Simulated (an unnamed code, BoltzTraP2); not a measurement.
# MgSnS2 (invented, alpha-NaFeO2 type): band edges, effective masses and transport, part 2 of 4

How do electrons and holes move in MgSnS2 (invented, alpha-NaFeO2 type)? Find the band edges, their curvature and the transport coefficients against doping.

unnamed code; DFT PBEsol, scalar-relativistic, plane waves, PAW.

So far, gap on the ground-state mesh (eV): step 2 (a first look on a coarse mesh) 0.586; step 3 (relaxing cell and atoms) 0.405.

### Step 4. Relaxing the structure

Band edges move by tens of meV for each per cent of volume, so cell and ions are relaxed before anything is read from the bands.

Input file input.yaml:

```yaml
crystal:
  lattice:
    - [1.9387570607, 1.1193419109, 6.4184251873]
    - [-1.9387570607, 1.1193419109, 6.4184251873]
    - [0.0, -2.2386838217, 6.4184251873]
  atoms:
    - { symbol: Mg, position: [1.0, 0.0, 0.0] }
    - { symbol: Sn, position: [0.5, 0.5, 0.5] }
    - { symbol: S, position: [0.2603775716, 0.2603775716, 0.2603775716] }
    - { symbol: S, position: [0.7396224284, 0.7396224284, 0.7396224284] }
kpoints:
  mp_grid: { grid: [12, 12, 12] }
hamiltonian:
  xc: pbesol
scf:
  occupations: { method: gaussian, width: 0.02 }
output:
  forces: true
  stress: true
  eigenvalues: true
  write_density: true
  write_potential: true
  elf: true
  volumetric_format: npy
relax:
  adjacent_minimum: "off"
  f_tol: 0.005
  max_steps: 80
  cell: { stress_tol: 0.05 }
```

Launch:

```console
> dft run input.yaml --threads 2 --pin off --max-ram 5120MiB --backend cpu --events-out ev --progress --plain --runs-dir out
```

Numbers of over 12 decimals in the logs are rounded to 6 here.

What it wrote:

```text
[...]
Crystal: 4 atoms, lattice volume = 83.573 Å³
Basis set: ecut = 420 eV, 1677 PW (Γ), FFT grids on a1−a2, a2, −a2+a3, exchange–correlation on 54×96×54 points (8 copies of the dense FFT grid, shifted against one another)
Bands: 22, of which v1, the nominal top of the filled ones, is band 18 counted from 1 (17 counted from 0)
Symmetry: 12 space group operations
[...]
k-points: 189 of 1728
[...]
SCF iter   1: F=—  HF=-9635.208906 eV  |F-HF|=—  |Δ(HF+E_count)|=         —  Δρ=4.56e-3  dr2=3.39e-2  ethr=1.77e-3  ⟨swp⟩=6.2  Hψ=20599  notcnv=0
[...]
SCF iter   6: F=-9635.197306 eV  HF=-9635.197306 eV  |F-HF|=2.76e-9  |Δ(HF+E_count)|=   1.80e-7  Δρ=5.64e-6  dr2=2.74e-8  ethr=2.78e-10  ⟨swp⟩=10.0  Hψ=31517  notcnv=0
SCF 1 converged in 6 iterations: F = -9635.197306 eV  dr2 = 2.74e-8
[...]
relax step   1: F+E_penalty+E_count = -9635.19730581 eV  Δ(F+E_penalty+E_count) = +0.000e0 eV  max|allowed force component| = 2.597e-2 eV/Å  Δτ_max = 0.0000 Å  P = -0.139 GPa  Ω = 83.573 Å³  (6 SCF iters, dr2 threshold 1.00e-7 eV, accepted)
Crystal: 4 atoms, lattice volume = 83.274 Å³
Basis set: ecut = 420 eV, 1653 PW (Γ), FFT grids on a1−a2, a2, −a2+a3, exchange–correlation on 54×96×54 points (8 copies of the dense FFT grid, shifted against one another)
[...]
SCF iter   4: F=-9635.197482 eV  HF=-9635.197482 eV  |F-HF|=1.69e-9  |Δ(HF+E_count)|=   6.28e-8  Δρ=3.87e-6  dr2=1.47e-8  ethr=3.39e-10  ⟨swp⟩=9.7  Hψ=29026  notcnv=0
SCF 2 converged in 4 iterations: F = -9635.197482 eV  dr2 = 1.47e-8
relax step   2: F+E_penalty+E_count = -9635.19748192 eV  Δ(F+E_penalty+E_count) = -1.761e-4 eV  max|allowed force component| = 3.407e-2 eV/Å  Δτ_max = 0.0073 Å  P = +0.120 GPa  Ω = 83.274 Å³  energy of the carried Pulay correction = +3.371e-5 eV  (4 SCF iters, dr2 threshold 1.22e-7 eV, accepted)
Crystal: 4 atoms, lattice volume = 83.406 Å³
Basis set: ecut = 420 eV, 1665 PW (Γ), FFT grids on a1−a2, a2, −a2+a3, exchange–correlation on 54×96×54 points (8 copies of the dense FFT grid, shifted against one another)
[...]
SCF iter   4: F=-9635.197668 eV  HF=-9635.197668 eV  |F-HF|=4.82e-10  |Δ(HF+E_count)|=   1.97e-8  Δρ=3.06e-6  dr2=1.20e-8  ethr=2.02e-10  ⟨swp⟩=8.5  Hψ=26451  notcnv=0
SCF 3 converged in 4 iterations: F = -9635.197668 eV  dr2 = 1.20e-8
relax step   3: F+E_penalty+E_count = -9635.19766766 eV  Δ(F+E_penalty+E_count) = -1.857e-4 eV  max|allowed force component| = 1.073e-3 eV/Å  Δτ_max = 0.0041 Å  P = -0.001 GPa  Ω = 83.406 Å³  energy of the carried Pulay correction = +1.876e-5 eV  (4 SCF iters, dr2 threshold 7.26e-8 eV, accepted)
[...]
SCF iter   1: F=—  HF=-9635.197688 eV  |F-HF|=—  |Δ(HF+E_count)|=         —  Δρ=7.21e-6  dr2=1.52e-8  ethr=1.42e-7  ⟨swp⟩=3.1  Hψ=32505  notcnv=0
eigensolver tolerance schedule: the retry pair's looser diagonalisation over-reported the residual by 3367.61 of it (diagonalisation noise at 0.18 of the residual, at the tolerance the schedule requests for it); recorded, not acted on — ethr = c·dr2/N_el stays at c = 1.0e-1
[...]
SCF iter   2: F=—  HF=-9635.197650 eV  |F-HF|=—  |Δ(HF+E_count)|=   3.79e-5  Δρ=3.79e-6  dr2=4.59e-9  ethr=4.21e-11  ⟨swp⟩=2.7  Hψ=8132  notcnv=0
[...]
SCF iter   5: F=-9635.197650 eV  HF=-9635.197650 eV  |F-HF|=1.27e-11  |Δ(HF+E_count)|=  2.18e-10  Δρ=6.68e-8  dr2=1.22e-12  ethr=1.00e-12  ⟨swp⟩=6.0  Hψ=18840  notcnv=0
SCF 4 converged in 5 iterations: F = -9635.197650 eV  dr2 = 1.22e-12
relax step   4: F+E_penalty+E_count = -9635.19764973 eV  Δ(F+E_penalty+E_count) = +1.793e-5 eV  max|allowed force component| = 1.102e-3 eV/Å  Δτ_max = 0.0000 Å  P = -0.001 GPa  Ω = 83.406 Å³  stress off target by 6.82e-3 GPa  SCF on the basis re-selected at this cell (its energy is not comparable with the rows above)  (5 SCF iters)
basis re-selected at this cell: Δ(F+E_penalty+E_count) = +1.793e-5 eV, ΔP = +0.000 GPa vs the last step (what re-selecting the basis moved, of the pressure what is left beyond the Pulay correction that the steps carried, after the strain that the cell walked since its last selection, with what the two solves' SCF thresholds leave and, on support functions, any second-order correction that the steps lacked; it is no m [...]
SCF converged after 5 iterations
Free energy (F): -9635.197650 eV
[...]
Internal energy: -9635.197650 eV  (E = F + TS)
E sigma→0 (E₀):  -9635.197650 eV
Fermi energy:    8.936435 eV
[...]
--- Forces (eV/Å), atoms counted from 1 ---
  atom   1  Mg     0.00000000     0.00000000    -0.00000000
  atom   2  Sn     0.00000000    -0.00000000    -0.00000000
  atom   3  S      0.00000000     0.00000000     0.00110223
  atom   4  S     -0.00000000    -0.00000000    -0.00110223
  max |Σ_I F_I| component: 2.17e-19 eV/Å
--- Stress (GPa, compression-positive) ---
       -0.005138       0.000000       0.000000
        0.000000      -0.005138       0.000000
        0.000000       0.000000       0.006823
  P = ⅓ Tr σ = -0.0012 GPa (-0.012 kbar)
--- Band table (eV; the first three rows and the last of 189) ---
  k-point 0: bands = [... 14 lower, 6.1386, 6.3780, 6.3780, 6.4026, 9.8709, 11.2121, 11.2121, 13.0009]
  k-point 1: bands = [... 14 lower, 6.0642, 6.2364, 6.3065, 7.2102, 10.1486, 10.8182, 11.3135, 13.3345]
  k-point 2: bands = [... 14 lower, 5.8801, 6.1183, 6.1509, 7.7075, 10.2023, 10.8351, 11.5406, 13.2744]
  k-point 188: bands = [... 14 lower, 6.0135, 6.4918, 6.4918, 8.7409, 9.5278, 11.5627, 11.5627, 12.0771]
--- Relaxed structure (3 steps of the walk, 3 accepted, 1 SCFs on fresh bases) ---
[...]
cell:  # Å, volume = 83.4064 Å³
    - [1.934716, 1.117009, 6.432418]
    - [-1.934716, 1.117009, 6.432418]
    - [0, -2.234017, 6.432418]
  atoms:
    - { symbol: Mg, position: [1.000000, 0.0, 0.0] }
    - { symbol: Sn, position: [0.5, 0.5, 0.5] }
    - { symbol: S, position: [0.260212, 0.260212, 0.260212] }
    - { symbol: S, position: [0.739788, 0.739788, 0.739788] }
```

The job ended after 25 s (2 threads of Intel Xeon Platinum 8488C (Sapphire Rapids), shared host; peak memory 0.66 GiB).

Step by step:

| step | energy less that of the first step (eV) | largest force component (eV/Å) | pressure (GPa) | volume (Å³) |
| --- | --- | --- | --- | --- |
| 1 | 0.0000 | 0.0260 | -0.14 | 83.57 |
| 2 | -0.0002 | 0.0341 | 0.12 | 83.27 |
| 3 | -0.0004 | 0.0011 | 0.00 | 83.41 |
| 4* | -0.0003 | 0.0011 | 0.00 | 83.41 |

Relaxation steps marked * repeat the geometry before them on a plane-wave basis chosen anew for their cell, so energy and pressure can jump there.

The run keeps the 12 symmetry operations that it works with, so distortions that break them were not tested.

| conventional cell, symmetrised | before | after | change |
| --- | --- | --- | --- |
| a (Å) | 3.878 | 3.869 | -0.2 % |
| b (Å) | 3.878 | 3.869 | -0.2 % |
| c (Å) | 19.255 | 19.297 | +0.2 % |
| volume (Å³/atom) | 20.89 | 20.85 | -0.2 % |

Numbers from this step:

| Item | Value |
| --- | --- |
| free energy | -9635.1976 eV |
| pressure | -0.001151 GPa |
| energy per atom | -2408.7994 eV |
| volume per atom | 20.85 Å³ |
| gap on the ground-state mesh | 0.3922 eV |
| direct gap on the ground-state mesh | 0.7869 eV |

Valence density in the ac plane of the conventional cell at fractional y = 0.000, with atoms of Mg and Sn and S within 0.2 Å of it. It is the smooth field of the valence electrons, not physical close to the nuclei.

Ten steps, logarithmic in the rise over the least value, from '0' (0 e/Å³) to '9' (15 e/Å³), each cell a mean:
```
87311111110158
00011122211000
00001122110000
00001122110000
21111111111111
44331100012344
34432100012343
22211000001122
00000111110000
00001222211000
32211111111122
98631100012468
87531100012467
11111112111111
00001122211000
00000111100000
33221000011233
34432100012443
44321100012334
11111111111111
00001112110000
00001122211000
00011122211000
98410011100269
```
Columns run along a (3.9 Å), rows up along c (19.3 Å), edges of the conventional cell, whose origin can differ from the input's. Atoms in or near the plane, at fractional coordinates: Mg at (0.00, 0.00), Sn at (0.00, 0.50), S at (0.00, 0.26), S at (0.00, 0.74).

ELF in the ac plane of the conventional cell at fractional y = 0.000, with atoms of Mg and Sn and S within 0.2 Å of it. It is the smooth field of the valence electrons, not physical close to the nuclei.

Ten even steps from '0' (0.04) to '9' (0.84), each cell a mean:
```
32113444432022
00146788875310
00023455442100
00012333322100
65432233222356
68986311247987
36998410269985
77753100024677
00013455542100
00126899874200
22223466543222
01233211123320
11333211123321
22224577653222
00025899874100
11112333321111
88875200136788
25998510269984
88975211236898
44322333322234
00012233321000
00124566543100
00136788875210
33201233321123
```
Columns run along a (3.9 Å), rows up along c (19.3 Å), edges of the conventional cell, whose origin can differ from the input's. Atoms in or near the plane, at fractional coordinates: Mg at (0.00, 0.00), Sn at (0.00, 0.50), S at (0.00, 0.26), S at (0.00, 0.74).

Electrostatic potential energy in the ac plane of the conventional cell at fractional y = 0.000, with atoms of Mg and Sn and S within 0.2 Å of it. With pseudopotentials it is smooth inside the atoms' cores, unlike the true potential.

Ten even steps from '0' (-27 eV) to '9' (12 eV), each cell a mean:
```
12478999998631
88999999999998
99999998999999
99998877789999
99999887889999
11479999998631
10279999998510
78899888899987
99999988899999
99999988999999
67789999999876
98557999986478
87558999987567
78899999999987
99999988999999
99999888899999
56899988899876
10169999998400
23689999999743
99998877789999
99999887889999
99999999999999
78899999999988
00378999998620
```
Columns run along a (3.9 Å; values clipped at the 3rd and 97th percentile), rows up along c (19.3 Å), edges of the conventional cell, whose origin can differ from the input's. Atoms in or near the plane, at fractional coordinates: Mg at (0.00, 0.00), Sn at (0.00, 0.50), S at (0.00, 0.26), S at (0.00, 0.74).

### Step 5. Tighter thresholds

The runs that follow take small differences, which need a base closer to rest than an ordinary relaxation gives.

input.yaml, the sections that differ from step 4:

```yaml
crystal:
  lattice:
    - [1.9347157967, 1.117008686, 6.4324179715]
    - [-1.9347157967, 1.117008686, 6.4324179715]
    - [0.0, -2.234017372, 6.4324179715]
  atoms:
    - { symbol: Mg, position: [1.0, 0.0, 0.0] }
    - { symbol: Sn, position: [0.5, 0.5, 0.5] }
    - { symbol: S, position: [0.2602117489, 0.2602117489, 0.2602117489] }
    - { symbol: S, position: [0.7397882511, 0.7397882511, 0.7397882511] }
scf:
  occupations: { method: fixed }
relax:
  adjacent_minimum: "off"
  f_tol: 0.001
  max_steps: 60
  cell: { stress_tol: 0.01 }
# kpoints, hamiltonian, output: as in step 4
```

What it wrote:

```text
[...]
Crystal: 4 atoms, lattice volume = 83.406 Å³
Basis set: ecut = 420 eV, 1665 PW (Γ), FFT grids on a1−a2, a2, −a2+a3, exchange–correlation on 54×96×54 points (8 copies of the dense FFT grid, shifted against one another)
Bands: 22, of which v1, the nominal top of the filled ones, is band 18 counted from 1 (17 counted from 0)
Symmetry: 12 space group operations
[...]
k-points: 189 of 1728
[...]
SCF iter   1: F=—  HF=-9635.209133 eV  |F-HF|=—  |Δ(HF+E_count)|=         —  Δρ=4.55e-3  dr2=3.33e-2  ethr=1.77e-3  ⟨swp⟩=5.0  Hψ=16908  notcnv=0  defer=351
[...]
SCF iter   6: F=-9635.197650 eV  HF=-9635.197650 eV  |F-HF|=2.16e-9  |Δ(HF+E_count)|=   1.75e-7  Δρ=5.62e-6  dr2=2.81e-8  ethr=2.78e-10  ⟨swp⟩=11.4  Hψ=34535  notcnv=0
SCF 1 converged in 6 iterations: F = -9635.197650 eV  dr2 = 2.81e-8
[...]
relax step   1: F+E_penalty+E_count = -9635.19764973 eV  Δ(F+E_penalty+E_count) = +0.000e0 eV  max|allowed force component| = 1.099e-3 eV/Å  Δτ_max = 0.0000 Å  P = -0.001 GPa  Ω = 83.406 Å³  (6 SCF iters, dr2 threshold 1.00e-7 eV, accepted)
Crystal: 4 atoms, lattice volume = 83.408 Å³
[...]
SCF iter   5: F=-9635.197650 eV  HF=-9635.197650 eV  |F-HF|=0.00e0  |Δ(HF+E_count)|=  3.64e-12  Δρ=8.93e-8  dr2=5.46e-12  ethr=1.00e-12  ⟨swp⟩=7.9  Hψ=25129  notcnv=0
SCF 2 converged in 5 iterations: F = -9635.197650 eV  dr2 = 5.46e-12
relax step   2: F+E_penalty+E_count = -9635.19765014 eV  Δ(F+E_penalty+E_count) = -4.121e-7 eV  max|allowed force component| = 3.831e-4 eV/Å  Δτ_max = 0.0002 Å  P = -0.003 GPa  Ω = 83.408 Å³  energy of the carried Pulay correction = -1.352e-7 eV  (5 SCF iters, dr2 threshold 7.55e-11 eV, accepted)
[...]
SCF iter   5: F=-9635.197650 eV  HF=-9635.197650 eV  |F-HF|=1.82e-12  |Δ(HF+E_count)|=    0.00e0  Δρ=1.81e-8  dr2=3.22e-13  ethr=1.00e-12  ⟨swp⟩=8.1  Hψ=22315  notcnv=0
SCF 3 converged in 5 iterations: F = -9635.197650 eV  dr2 = 3.22e-13
relax step   3: F+E_penalty+E_count = -9635.19764993 eV  Δ(F+E_penalty+E_count) = +2.112e-7 eV  max|allowed force component| = 3.827e-4 eV/Å  Δτ_max = 0.0000 Å  P = -0.003 GPa  Ω = 83.408 Å³  stress off target by 3.35e-3 GPa  SCF on the basis re-selected at this cell (its energy is not comparable with the rows above)  (5 SCF iters)
[...]
SCF converged after 5 iterations
Free energy (F): -9635.197650 eV
[...]
Internal energy: -9635.197650 eV  (E = F + TS)
E sigma→0 (E₀):  -9635.197650 eV
Fermi energy:    8.740725 eV
[...]
--- Forces (eV/Å), atoms counted from 1 ---
  atom   1  Mg     0.00000000    -0.00000000    -0.00000000
  atom   2  Sn     0.00000000     0.00000000    -0.00000000
  atom   3  S      0.00000000     0.00000000    -0.00038271
  atom   4  S     -0.00000000    -0.00000000     0.00038271
  max |Σ_I F_I| component: 3.70e-17 eV/Å
--- Stress (GPa, compression-positive) ---
       -0.003348       0.000000       0.000000
        0.000000      -0.003348       0.000000
        0.000000       0.000000      -0.003033
  P = ⅓ Tr σ = -0.0032 GPa (-0.032 kbar)
--- Band table (eV; the first three rows and the last of 189) ---
  k-point 0: bands = [... 14 lower, 6.1392, 6.3787, 6.3787, 6.4019, 9.8723, 11.2132, 11.2132, 13.0006]
  k-point 1: bands = [... 14 lower, 6.0648, 6.2360, 6.3072, 7.2098, 10.1500, 10.8191, 11.3144, 13.3338]
  k-point 2: bands = [... 14 lower, 5.8807, 6.1190, 6.1503, 7.7067, 10.2030, 10.8355, 11.5411, 13.2741]
  k-point 188: bands = [... 14 lower, 6.0142, 6.4924, 6.4924, 8.7407, 9.5286, 11.5634, 11.5634, 12.0763]
--- Relaxed structure (2 steps of the walk, 2 accepted, 1 SCFs on fresh bases) ---
[...]
cell:  # Å, volume = 83.4076 Å³
    - [1.934585, 1.116933, 6.433379]
    - [-1.934585, 1.116933, 6.433379]
    - [0, -2.233866, 6.433379]
  atoms:
    - { symbol: Mg, position: [1.000000, 0.0, 5.551115123125783e-17] }
    - { symbol: Sn, position: [0.500000, 0.500000, 0.500000] }
    - { symbol: S, position: [0.260222, 0.260222, 0.260222] }
    - { symbol: S, position: [0.739778, 0.739778, 0.739778] }
```

Run time: 19 s. Hardware: 2 threads; peak memory 0.65 GiB; 37 s of CPU time.

Little changed from the start: no atom moved by 0.005 Å and no cell edge by 0.1 %.

This step gave:

```yaml
pressure: -0.003243 GPa
gap_on_the_ground_state_mesh: 0.3907 eV
direct_gap_on_the_ground_state_mesh: 0.7879 eV
```

Electrostatic potential energy in the ac plane of the conventional cell at fractional y = 0.000, with atoms of Mg and Sn and S within 0.2 Å of it. With pseudopotentials it is smooth inside the atoms' cores, unlike the true potential.

Ten even steps from '_' (-27 eV) to '@' (12 eV), each cell a mean:
```
..::==##%%@@@@@@@@@@%%**--..
%%%%@@@@@@@@@@@@@@@@@@@@@@%%
@@@@@@@@@@@@@@%%@@@@@@@@@@@@
@@@@@@@@%%%%######%%@@@@@@@@
@@@@@@@@@@%%%%##%%%%@@@@@@@@
..::==##@@@@@@@@@@@@%%**--..
..__::##@@@@@@@@@@@@%%++..__
##%%%%@@@@%%%%%%%%@@@@@@%%##
@@@@@@@@@@@@%%%%%%@@@@@@@@@@
@@@@@@@@@@@@%%%%@@@@@@@@@@@@
**####%%@@@@@@@@@@@@@@%%##**
@@%%++++##@@@@@@@@%%**==##%%
%%##++++%%@@@@@@@@%%##++**##
##%%%%@@@@@@@@@@@@@@@@@@%%##
@@@@@@@@@@@@%%%%@@@@@@@@@@@@
@@@@@@@@@@%%%%%%%%@@@@@@@@@@
++**%%@@@@@@%%%%%%@@@@%%##**
..__..**@@@@@@@@@@@@%%==____
::--**%%@@@@@@@@@@@@@@##==--
@@@@@@@@%%%%######%%@@@@@@@@
@@@@@@@@@@%%%%##%%%%@@@@@@@@
@@@@@@@@@@@@@@@@@@@@@@@@@@@@
##%%%%@@@@@@@@@@@@@@@@@@%%%%
____--##%%@@@@@@@@@@%%**::__
```
Columns run along a (3.9 Å; values clipped at the 3rd and 97th percentile), rows up along c (19.3 Å), edges of the conventional cell, whose origin can differ from the input's. Atoms in or near the plane, at fractional coordinates: Mg at (0.00, 0.00), Sn at (0.00, 0.50), S at (0.00, 0.26), S at (0.00, 0.74).

Valence density in the ac plane of the conventional cell at fractional y = 0.000, with atoms of Mg and Sn and S within 0.2 Å of it. It is the smooth field of the valence electrons, not physical close to the nuclei.

Ten steps, logarithmic in the rise over the least value, from '0' (0 e/Å³) to '9' (15 e/Å³), each cell a mean:
```
87311111110158
00011122211000
00001122110000
00001122110000
21111111111111
44331100012344
34432100012343
22211000001122
00000111110000
00001222211000
32211111111122
98631100012468
87531100012467
11111112111111
00001122211000
00000111100000
33221000011233
34432100012443
44321100012334
11111111111111
00001112110000
00001122211000
00011122211000
98410011100269
```
Columns run along a (3.9 Å), rows up along c (19.3 Å), edges of the conventional cell, whose origin can differ from the input's. Atoms in or near the plane, at fractional coordinates: Mg at (0.00, 0.00), Sn at (0.00, 0.50), S at (0.00, 0.26), S at (0.00, 0.74).

ELF in the ac plane of the conventional cell at fractional y = 0.000, with atoms of Mg and Sn and S within 0.2 Å of it. It is the smooth field of the valence electrons, not physical close to the nuclei.

Values, 24 rows by 14 columns, each cell a mean:
```
0.28 0.26 0.17 0.13 0.28 0.38 0.40 0.40 0.39 0.35 0.20 0.11 0.21 0.28
0.06 0.09 0.19 0.38 0.56 0.66 0.70 0.71 0.69 0.63 0.49 0.28 0.13 0.07
0.04 0.05 0.10 0.20 0.31 0.40 0.46 0.47 0.44 0.37 0.26 0.15 0.08 0.04
0.06 0.06 0.09 0.15 0.23 0.28 0.30 0.30 0.29 0.26 0.20 0.12 0.08 0.06
0.54 0.49 0.40 0.30 0.26 0.26 0.28 0.29 0.28 0.26 0.27 0.35 0.44 0.52
0.56 0.69 0.79 0.74 0.54 0.30 0.16 0.13 0.21 0.40 0.64 0.78 0.76 0.62
0.36 0.56 0.80 0.84 0.71 0.44 0.17 0.11 0.26 0.56 0.78 0.84 0.73 0.45
0.67 0.66 0.60 0.49 0.33 0.17 0.09 0.07 0.11 0.23 0.41 0.55 0.63 0.67
0.10 0.10 0.11 0.16 0.28 0.40 0.46 0.47 0.44 0.36 0.23 0.13 0.10 0.10
0.06 0.07 0.12 0.27 0.52 0.70 0.79 0.81 0.76 0.64 0.42 0.20 0.10 0.06
0.28 0.27 0.25 0.25 0.31 0.42 0.52 0.55 0.49 0.38 0.28 0.25 0.26 0.27
0.08 0.13 0.26 0.34 0.29 0.21 0.14 0.13 0.17 0.25 0.32 0.32 0.20 0.10
0.14 0.19 0.28 0.32 0.28 0.23 0.19 0.18 0.20 0.24 0.30 0.32 0.25 0.16
0.23 0.22 0.21 0.25 0.37 0.51 0.61 0.64 0.58 0.45 0.30 0.22 0.21 0.23
0.04 0.06 0.11 0.28 0.52 0.69 0.78 0.80 0.76 0.64 0.41 0.18 0.08 0.04
0.19 0.17 0.15 0.16 0.22 0.29 0.32 0.33 0.31 0.26 0.18 0.15 0.16 0.18
0.74 0.74 0.72 0.62 0.44 0.23 0.10 0.07 0.14 0.31 0.53 0.67 0.73 0.74
0.24 0.50 0.78 0.84 0.71 0.44 0.17 0.11 0.26 0.56 0.79 0.84 0.69 0.36
0.69 0.74 0.76 0.66 0.46 0.27 0.18 0.16 0.20 0.33 0.56 0.73 0.77 0.72
0.40 0.36 0.29 0.25 0.25 0.28 0.30 0.31 0.30 0.27 0.24 0.26 0.32 0.38
0.04 0.05 0.08 0.15 0.22 0.27 0.30 0.30 0.29 0.26 0.19 0.11 0.06 0.04
0.04 0.06 0.12 0.24 0.37 0.47 0.53 0.55 0.51 0.44 0.32 0.19 0.10 0.05
0.07 0.08 0.16 0.35 0.56 0.66 0.69 0.70 0.68 0.62 0.48 0.27 0.12 0.08
0.30 0.32 0.21 0.09 0.19 0.28 0.29 0.29 0.29 0.26 0.14 0.12 0.27 0.31
```
Columns run along a (3.9 Å), rows up along c (19.3 Å), edges of the conventional cell, whose origin can differ from the input's. Atoms in or near the plane, at fractional coordinates: Mg at (0.00, 0.00), Sn at (0.00, 0.50), S at (0.00, 0.26), S at (0.00, 0.74).

(Continued in part 3 of 4.)

[Launcher and loader lines and one remark on files are left out of these logs.]

[Logs are printed without paths, hosts, clocks, repeated set-up lines and the standing remarks that a program may print on its own settings, such as how far it seeks lower states.]

[Hosts, paths, dates, database ids (printed as entryN), source tags and the programs' standing remarks are cut or masked in the printed files.]
